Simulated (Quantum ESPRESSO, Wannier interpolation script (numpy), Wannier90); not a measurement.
# Spin Hall response of 1T TaSe2 monolayer, part 2 of 2

Wanted: a Wannier model of 1T TaSe2 monolayer with spin–orbit coupling and its spin Hall conductivity.

Quantum ESPRESSO and Wannier90; PBE, plane waves, spinors with spin–orbit coupling; Wannier interpolation.

So far. Step 3 (Relaxation): Over 8 geometries the lattice constant goes from 3.524 to 3.498 Å and the thickness between the outer atoms from 3.28 to 3.31 Å; the total force ends at 0.0023 eV/Å. Step 4 (The state with spin–orbit coupling): The run, held to time reversal, converged; its Fermi energy lies at 1.77 eV on this program's zero.

## 8. Wannier90

Level of this step: PBE plane-wave DFT on spinors with spin-orbit coupling, PseudoDojo norm-conserving fully relativistic potentials; Wannier functions (Wannier90).

Wannier90 first disentangles the subspace, then fixes the gauge.

The input, w.win:

```
num_wann = 28
num_bands = 94
exclude_bands = 1-28
dis_win_max = 22.02
dis_froz_max = 4.77
dis_num_iter = 200
dis_conv_tol = 1e-7
dis_mix_ratio = 0.8
num_iter = 200
conv_tol = 1e-6
conv_window = 4
num_print_cycles = 50
guiding_centres = true
spinors = true
spn_formatted = true
write_u_matrices = true
begin projections
f=0.000000,-0.000000,0.500000:s;d
f=0.333333,0.666667,0.601237:s;p
f=0.666667,0.333333,0.398763:s;p
end projections
begin unit_cell_cart
ang
 3.49756760 0.00000000 0.00000000
 -1.74878380 3.02898239 0.00000000
 0.00000000 0.00000000 16.35000000
end unit_cell_cart
begin atoms_frac
Ta 0.00000000 -0.00000000 0.50000000
Se 0.33333333 0.66666667 0.60123714
Se 0.66666667 0.33333333 0.39876286
end atoms_frac
mp_grid = 5 5 1
begin kpoints
 0.0000000000 0.0000000000 0.0000000000
 0.0000000000 0.2000000000 0.0000000000
 0.0000000000 0.4000000000 0.0000000000
 ... (the rest of the uniform mesh)
end kpoints
```

Launch:

```sh
OMP_NUM_THREADS=1 mpirun -n 4 wannier90.x w > wannier90.out
```

Log:

```text
[excerpt: banners, tables of k-points and intermediate centres left out]
                                    SYSTEM
                                    ------
                              Lattice Vectors (Ang)
                    a_1     3.497568   0.000000   0.000000
                    a_2    -1.748784   3.028982   0.000000
                    a_3     0.000000   0.000000  16.350000
                   Unit Cell Volume:     173.21306  (Ang^3)
                        Reciprocal-Space Vectors (Ang^-1)
                    b_1     1.796444   1.037178  -0.000000
                    b_2     0.000000   2.074355   0.000000
                    b_3     0.000000  -0.000000   0.384293
 *----------------------------------------------------------------------------*
 |   Site       Fractional Coordinate          Cartesian Coordinate (Ang)     |
 +----------------------------------------------------------------------------+
 | ta   1   0.00000   0.00000   0.50000   |    0.00000   0.00000   8.17500    |
 | se   1   0.33333   0.66667   0.60124   |   -0.00000   2.01932   9.83023    |
 | se   2   0.66667   0.33333   0.39876   |    1.74878   1.00966   6.51977    |
 *----------------------------------------------------------------------------*
                                ------------
                                K-POINT GRID
                                ------------
             Grid size =  5 x  5 x  1      Total points =   25
 *---------------------------------- MAIN ------------------------------------*
 |  Number of Wannier Functions               :                28             |
 |  Number of Objective Wannier Functions     :                28             |
[... cut ...]
[... further iterations ...]
    100    -0.213E-02     0.0923754819       45.8115817199       1.65  <-- CONV
    150    -0.307E-03     0.0250170426       45.7653323402       1.97  <-- CONV
    200    -0.513E-03     0.0292536303       45.7442906993       2.28  <-- CONV
 Final State
  WF centre and spread    1  ( -0.000000,  0.000000, -8.175000 )     2.28913657
  WF centre and spread    2  (  0.000000, -0.000000,  8.175000 )     2.28913657
  WF centre and spread    3  ( -0.000000,  0.000000, -8.175000 )     2.04206161
  WF centre and spread    4  (  0.000000, -0.000000,  8.175000 )     2.04206161
  WF centre and spread    5  ( -0.000000,  0.000000, -8.175000 )     1.75389945
  WF centre and spread    6  (  0.000000, -0.000000, -8.175000 )     1.75389945
  WF centre and spread    7  ( -0.000000,  0.000000, -8.175000 )     1.74809090
  WF centre and spread    8  (  0.000000, -0.000000,  8.175000 )     1.74809090
  WF centre and spread    9  ( -0.000000,  0.000000, -8.175000 )     2.08758654
  WF centre and spread   10  (  0.000000, -0.000000,  8.175000 )     2.08758654
  WF centre and spread   11  (  0.000000,  0.000000, -8.175000 )     1.89976100
  WF centre and spread   12  ( -0.000000, -0.000000,  8.175000 )     1.89976099
  WF centre and spread   13  ( -0.292741,  1.782601, -6.864051 )     1.38775602
  WF centre and spread   14  ( -0.292741,  1.782601, -6.864051 )     1.38775596
  WF centre and spread   15  ( -0.160347,  1.893311, -6.021749 )     1.39087446
  WF centre and spread   16  ( -0.160347,  1.893312, -6.021749 )     1.39087451
  WF centre and spread   17  (  0.492733,  1.871250, -6.589543 )     1.37462546
  WF centre and spread   18  (  0.492733,  1.871249, -6.589543 )     1.37462545
  WF centre and spread   19  ( -0.035587,  2.533836, -6.594333 )     1.37254870
  WF centre and spread   20  ( -0.035587,  2.533836, -6.594333 )     1.37254870
  WF centre and spread   21  (  2.041525,  1.246381,  6.864051 )     1.38775594
  WF centre and spread   22  (  2.041525,  1.246381,  6.864051 )     1.38775601
  WF centre and spread   23  (  1.909130,  1.135671,  6.021749 )     1.39087453
  WF centre and spread   24  (  1.909131,  1.135671,  6.021749 )     1.39087448
  WF centre and spread   25  (  1.256051,  1.157733,  6.589543 )     1.37462545
  WF centre and spread   26  (  1.256051,  1.157733,  6.589543 )     1.37462546
  WF centre and spread   27  (  1.784370,  0.495146,  6.594333 )     1.37254871
  WF centre and spread   28  (  1.784371,  0.495146,  6.594333 )     1.37254871
  Sum of centres and spreads ( 13.990270, 24.231859,-16.350000 )    45.74429068
         Spreads (Ang^2)       Omega I      =    39.348488150
        ================       Omega D      =     0.042555196
                               Omega OD     =     6.353247353
    Final Spread (Ang^2)       Omega Total  =    45.744290699
 Writing checkpoint file w.chk... done
 *---------------------------------------------------------------------------*
 |                               PLOTTING                                    |
 *---------------------------------------------------------------------------*
 *===========================================================================*
 *===========================================================================*
 All done: wannier90 exiting
```

Numbers from this step:

| Property | Result |
| --- | --- |
| gauge-invariant spread | 39.35 Å² |
| diagonal spread | 0.04256 Å² |
| off-diagonal spread | 6.353 Å² |
| total spread | 45.74 Å² |

## 9. Check of the interpolation

Before any sum the model is held against the path.

The input, w.win:

```
(the same file with)
geninterp = true
```

Launch:

```sh
OMP_NUM_THREADS=1 postw90.x w > geninterp.out
```

Log:

```text
[excerpt: banners, tables of k-points and intermediate centres left out]
                                    SYSTEM
                                    ------
                              Lattice Vectors (Ang)
                    a_1     3.497568   0.000000   0.000000
                    a_2    -1.748784   3.028982   0.000000
                    a_3     0.000000   0.000000  16.350000
                   Unit Cell Volume:     173.21306  (Ang^3)
                        Reciprocal-Space Vectors (Ang^-1)
                    b_1     1.796444   1.037178  -0.000000
                    b_2     0.000000   2.074355   0.000000
                    b_3     0.000000  -0.000000   0.384293
 *----------------------------------------------------------------------------*
 |   Site       Fractional Coordinate          Cartesian Coordinate (Ang)     |
 +----------------------------------------------------------------------------+
 | ta   1   0.00000   0.00000   0.50000   |    0.00000   0.00000   8.17500    |
 | se   1   0.33333   0.66667   0.60124   |   -0.00000   2.01932   9.83023    |
 | se   2   0.66667   0.33333   0.39876   |    1.74878   1.00966   6.51977    |
 *----------------------------------------------------------------------------*
 *-------------------------------- POSTW90 -----------------------------------*
 |  Number of Wannier Functions               :                28             |
 |  Number of electrons per state             :                 1             |
 |  Scissor shift applied to conduction bands :             0.000             |
 |  Number of valence bands                   :       not defined             |
 |  Fermi energy (eV)                         :             0.000             |
 |  Output verbosity (1=low, 5=high)          :                 1             |
[... cut ...]
 *----------------------------------------------------------------------------*
 *----------------------------------------------------------------------------*
 *------------------------Generic Band Interpolation--------------------------*
 |  Compute Properties at given k-points      :                 T             |
 |  Calculate band gradients                  :                 F             |
 |  Write data into a single file             :                 T             |
 *----------------------------------------------------------------------------*
 *---------------------------------- K-MESH ----------------------------------*
 +----------------------------------------------------------------------------+
 |                    Distance to Nearest-Neighbour Shells                    |
 |                    ------------------------------------                    |
 |          Shell             Distance (Ang^-1)          Multiplicity         |
 |          -----             -----------------          ------------         |
 +----------------------------------------------------------------------------+
 | The b-vectors are chosen automatically                                     |
 | The following shells are used:                       1,  2                 |
 +----------------------------------------------------------------------------+
 |                        Shell   # Nearest-Neighbours                        |
 |                        -----   --------------------                        |
 |                          1               2                                 |
 |                          2               6                                 |
 +----------------------------------------------------------------------------+
 | Completeness relation is fully satisfied [Eq. (B1), PRB 56, 12847 (1997)]  |
 +----------------------------------------------------------------------------+
 |                  b_k Vectors (Ang^-1) and Weights (Ang^2)                  |
 |                  ----------------------------------------                  |
 |            No.         b_k(x)      b_k(y)      b_k(z)        w_b           |
 |            ---        --------------------------------     --------        |
 +----------------------------------------------------------------------------+
 |                           b_k Directions (Ang^-1)                          |
 |                           -----------------------                          |
 |            No.           x           y           z                         |
 |            ---        --------------------------------                     |
 +----------------------------------------------------------------------------+
 Reading restart information from file w.chk :
 written on   at 23:40:39 ... done
 *---------------------------------------------------------------------------*
 |                      Generic Band Interpolation routines                  |
 *---------------------------------------------------------------------------*
 |                                All done.                                  |
 *---------------------------------------------------------------------------*
 *===========================================================================*
 *===========================================================================*
 All done: postw90 exiting
```

Wannier model against the run's bands. The electronic bands at the labelled points (eV, zero at the Fermi level; # counts the bands kept):

```tsv
point	#9	#10	#11	#12	#13	#14	#15	#16
Γ	-0.35	-0.35	-0.06	-0.06	0.01	0.01	0.17	0.17
halfway	-2.08	-2.08	-1.51	-1.51	-0.54	-0.54	1.39	1.39
M	-2.59	-2.59	-1.49	-1.49	-1.06	-1.06	1.97	1.97
halfway	-3.28	-3.28	-2.68	-2.68	0.09	0.09	1.86	1.86
K	-3.42	-3.42	-3.39	-3.39	1.32	1.32	1.36	1.36
halfway	-2.85	-2.85	-1.84	-1.84	0.22	0.22	0.74	0.74
Γ	-0.35	-0.35	-0.06	-0.06	0.01	0.01	0.17	0.17
```

The same for DFT:

```tsv
point	#9	#10	#11	#12	#13	#14	#15	#16
Γ	-0.35	-0.35	-0.06	-0.06	0.01	0.01	0.17	0.17
M	-2.71	-2.71	-1.53	-1.53	-1.09	-1.09	2.07	2.07
K	-3.34	-3.34	-3.34	-3.34	1.24	1.24	1.29	1.29
Γ	-0.35	-0.35	-0.06	-0.06	0.01	0.01	0.17	0.17
```

Read from the output:

* miss along the path near the Fermi energy, r.m.s.: 0.0267 eV
* miss along the path near the Fermi energy, largest: 0.0784 eV

## 10. Berry-phase sums

The spin Berry curvature peaks sharply where spin–orbit coupling splits states near the Fermi energy, so the sum is repeated on finer meshes, and a temperature smooths the occupation step.

A script takes Wannier90's subspace and gauge as they are, with no iterations of its own, and reads the exact spin matrices. Pairs of states closer than 0.02 eV are damped in the spin and orbital sums (the key broadening serves the optics alone). Meshes are rounded to multiples of the Wannier mesh, and the results are averaged over the point group, which imposes its zeros and equalities. The cell holds 16.4 Å along the normal, vacuum included. Logs give S/cm of that cell; tables and results give the sheet's conductance, and components with a current or field along the normal have no meaning.

The input, berry.in:

```
seed = w
model = wannier90
reduce_mesh = true
fermi_energy = 1.77046
temperature = 100
threads = 4
electrons = 17
meshes = 55 55 1  115 115 1  175 175 1
outer_window = -13.02 22.02
frozen_window = -13.02 4.77
broadening = 0.1
```

Launch:

```sh
python berry.py berry.in
```

Log:

```text
Wannier interpolation of Berry-phase quantities

 bands 94, functions 28, k-points 25 (5 5 1), neighbours 8
 states in the outer window: 82 to 92; frozen: 22 to 24
 subspace: Omega_I = 39.3485 A^2 [...]; least singular value of the projections 2.87e-01; [...]; share on the trial orbitals 0.9526
 total spread 45.7443 A^2
   n      centre (A)                     spread (A^2)
   1    0.0000    0.0000    8.1750     2.2891
   2    0.0000    0.0000    8.1750     2.2891
   3    0.0000    0.0000    8.1750     2.0421
   4    0.0000    0.0000    8.1750     2.0421
   5    0.0000    0.0000    8.1750     1.7539
   6    0.0000    0.0000    8.1750     1.7539
[...]
sums are averaged over 24 operations of the point group (12 with time reversal)
 Fermi level of the model for 17 electrons at 100 K: 1.7409 eV (-30 meV from the typed one)
 model ready after 1 s

 anomalous Hall conductivity at the Fermi level (S/cm)
   mesh            T = 0: yz          zx          xy    |  T: yz          zx          xy       seconds   points summed
   55   55    1          0.0         0.0         0.0  |         0.0         0.0         0.0       1.1      3025
  115  115    1          0.0         0.0         0.0  |         0.0         0.0         0.0       0.5      1400
  175  175    1          0.0         0.0         0.0  |         0.0         0.0         0.0       1.0      3000
 mesh 55 55 1: spin Hall z:xy x:yz y:zx    -155.3     -15.0     -11.7; orbital     -26.0      67.9     152.4; Nernst   0.000   0.000   0.000
 mesh 115 115 1: spin Hall z:xy x:yz y:zx    -168.8     -14.9     -10.9; orbital     -23.1      68.0     191.7; Nernst   0.000   0.000   0.000
 mesh 175 175 1: spin Hall z:xy x:yz y:zx    -166.9     -14.9     -11.0; orbital     -23.7      68.1     187.3; Nernst   0.000   0.000   0.000
 largest part removed by the averaging on the shifted mesh 55 55 1 (noise of model and mesh): ahc 0, shc 4, ohc 22

 at the Fermi level, T = 100 K: states below 17.000, density of states 1.698 /eV a cell
[...]
plasma energies xx yy zz (eV):    3.103    3.103    0.000
[...]
spin Hall conductivity ((hbar/e) S/cm); rows current, columns field
   x        69.3        0.0        0.0
             0.0      -69.3      -14.9
             0.0       11.0        0.0
   y         0.0      -69.3       14.9
           -69.3        0.0        0.0
           -11.0        0.0        0.0
   z         0.0     -166.9        0.0
           166.9        0.0        0.0
             0.0        0.0        0.0
 orbital (atom-centred) Hall conductivity ((hbar/e) S/cm); rows current, columns field
   x      -212.7        0.0        0.0
             0.0      212.7       68.1
             0.0     -187.3        0.0
   y         0.0      212.7      -68.1
           212.7        0.0        0.0
           187.3        0.0        0.0
   z         0.0      -23.7        0.0
            23.7        0.0        0.0
             0.0        0.0        0.0
[...]
done after 4 s
```

Elapsed: 4 s, on 4 threads; peak memory 0.19 GiB.

Counting electrons on the dense mesh moves the Fermi energy by -30 meV from the typed one; the mesh and smearing of the self-consistent run and the miss of the model all enter. All sums of the script use the moved value.

The model follows the run's bands within 1.5 eV of the Fermi energy to 27 meV r.m.s. and 78 meV at worst, inside the 50 and 400 meV that were set as limits.

On the meshes from coarse to fine the spin Hall component z:xy at 100 K reads -0.655, -0.712 and -0.704 (hbar/e) e²/h. The last step changes it by about 1 %, so at the Fermi energy the sum has settled for this model.

T = 100 K, mesh [175, 175, 1]. Spin Hall conductivity, z:xy against shift of the Fermi energy, zero at the neutral filling:

```tsv
shift of the Fermi energy (eV)	spin Hall conductivity, z:xy ((hbar/e) e²/h)
-1.50	0.071
-1.35	0.166
-1.20	0.189
-1.05	0.201
-0.95	0.139
-0.80	0.114
-0.65	0.086
-0.50	0.02
-0.35	-0.151
-0.20	-0.35
-0.05	-0.587
0.00	-0.704
0.05	-0.654
0.20	-0.67
0.35	-0.416
0.50	-0.386
0.65	-0.431
0.80	-0.489
0.95	-0.627
1.05	-0.669
1.20	-0.633
1.35	-0.529
1.50	-0.249
```

## 11. Size in conductance quanta

The log gives -166.9 (ħ/e) × S/cm for a cell 16.35 Å high. A sheet's conductance is that value times the height: -166.9 S/cm × 16.35×10⁻⁸ cm = -2.729×10⁻⁵ S. One quantum is e²/h = 3.874×10⁻⁵ S, so the sheet carries -0.704 (ħ/e) × e²/h, whatever the vacuum.

## 12. Summary of results

| Property | Result |
| --- | --- |
| spin Hall conductivity z:xy (spin:current,field) at 100 K | -0.704 (hbar/e) e²/h |
| Wannier functions | 28, miss along the path 27 meV r.m.s. near the Fermi energy |

In words: The spin Hall conductivity z:xy is -0.704 (hbar/e) e²/h. Within ±1.0 eV this spin Hall component is largest in size, about -0.70, with the Fermi energy shifted by 0.00 eV, and it changes sign in that range; away from zero shift the mesh wasn't checked. Only the intrinsic part is computed; wherever there are carriers, scattering adds side-jump and skew parts of either sign.

[Logs and program files are shortened in this print: banners, set-up blocks, solver, clock and traceback lines can be left out without a mark of their own.]

[Logs are printed without paths, hosts, clocks, repeated set-up lines and the standing remarks that a program may print on its own settings, such as how far it seeks lower states.]

[Hosts, paths, dates, database ids (printed as entryN), source tags and the programs' standing remarks are cut or masked in the printed files.]

[Where a cell is said to come from a database of computed structures, the database is the Materials Project.]

[Lattice constants of own cells that a recipe calls measured were typed without a cited source.]

[This study's Quantum ESPRESSO runs used version 7.5.]
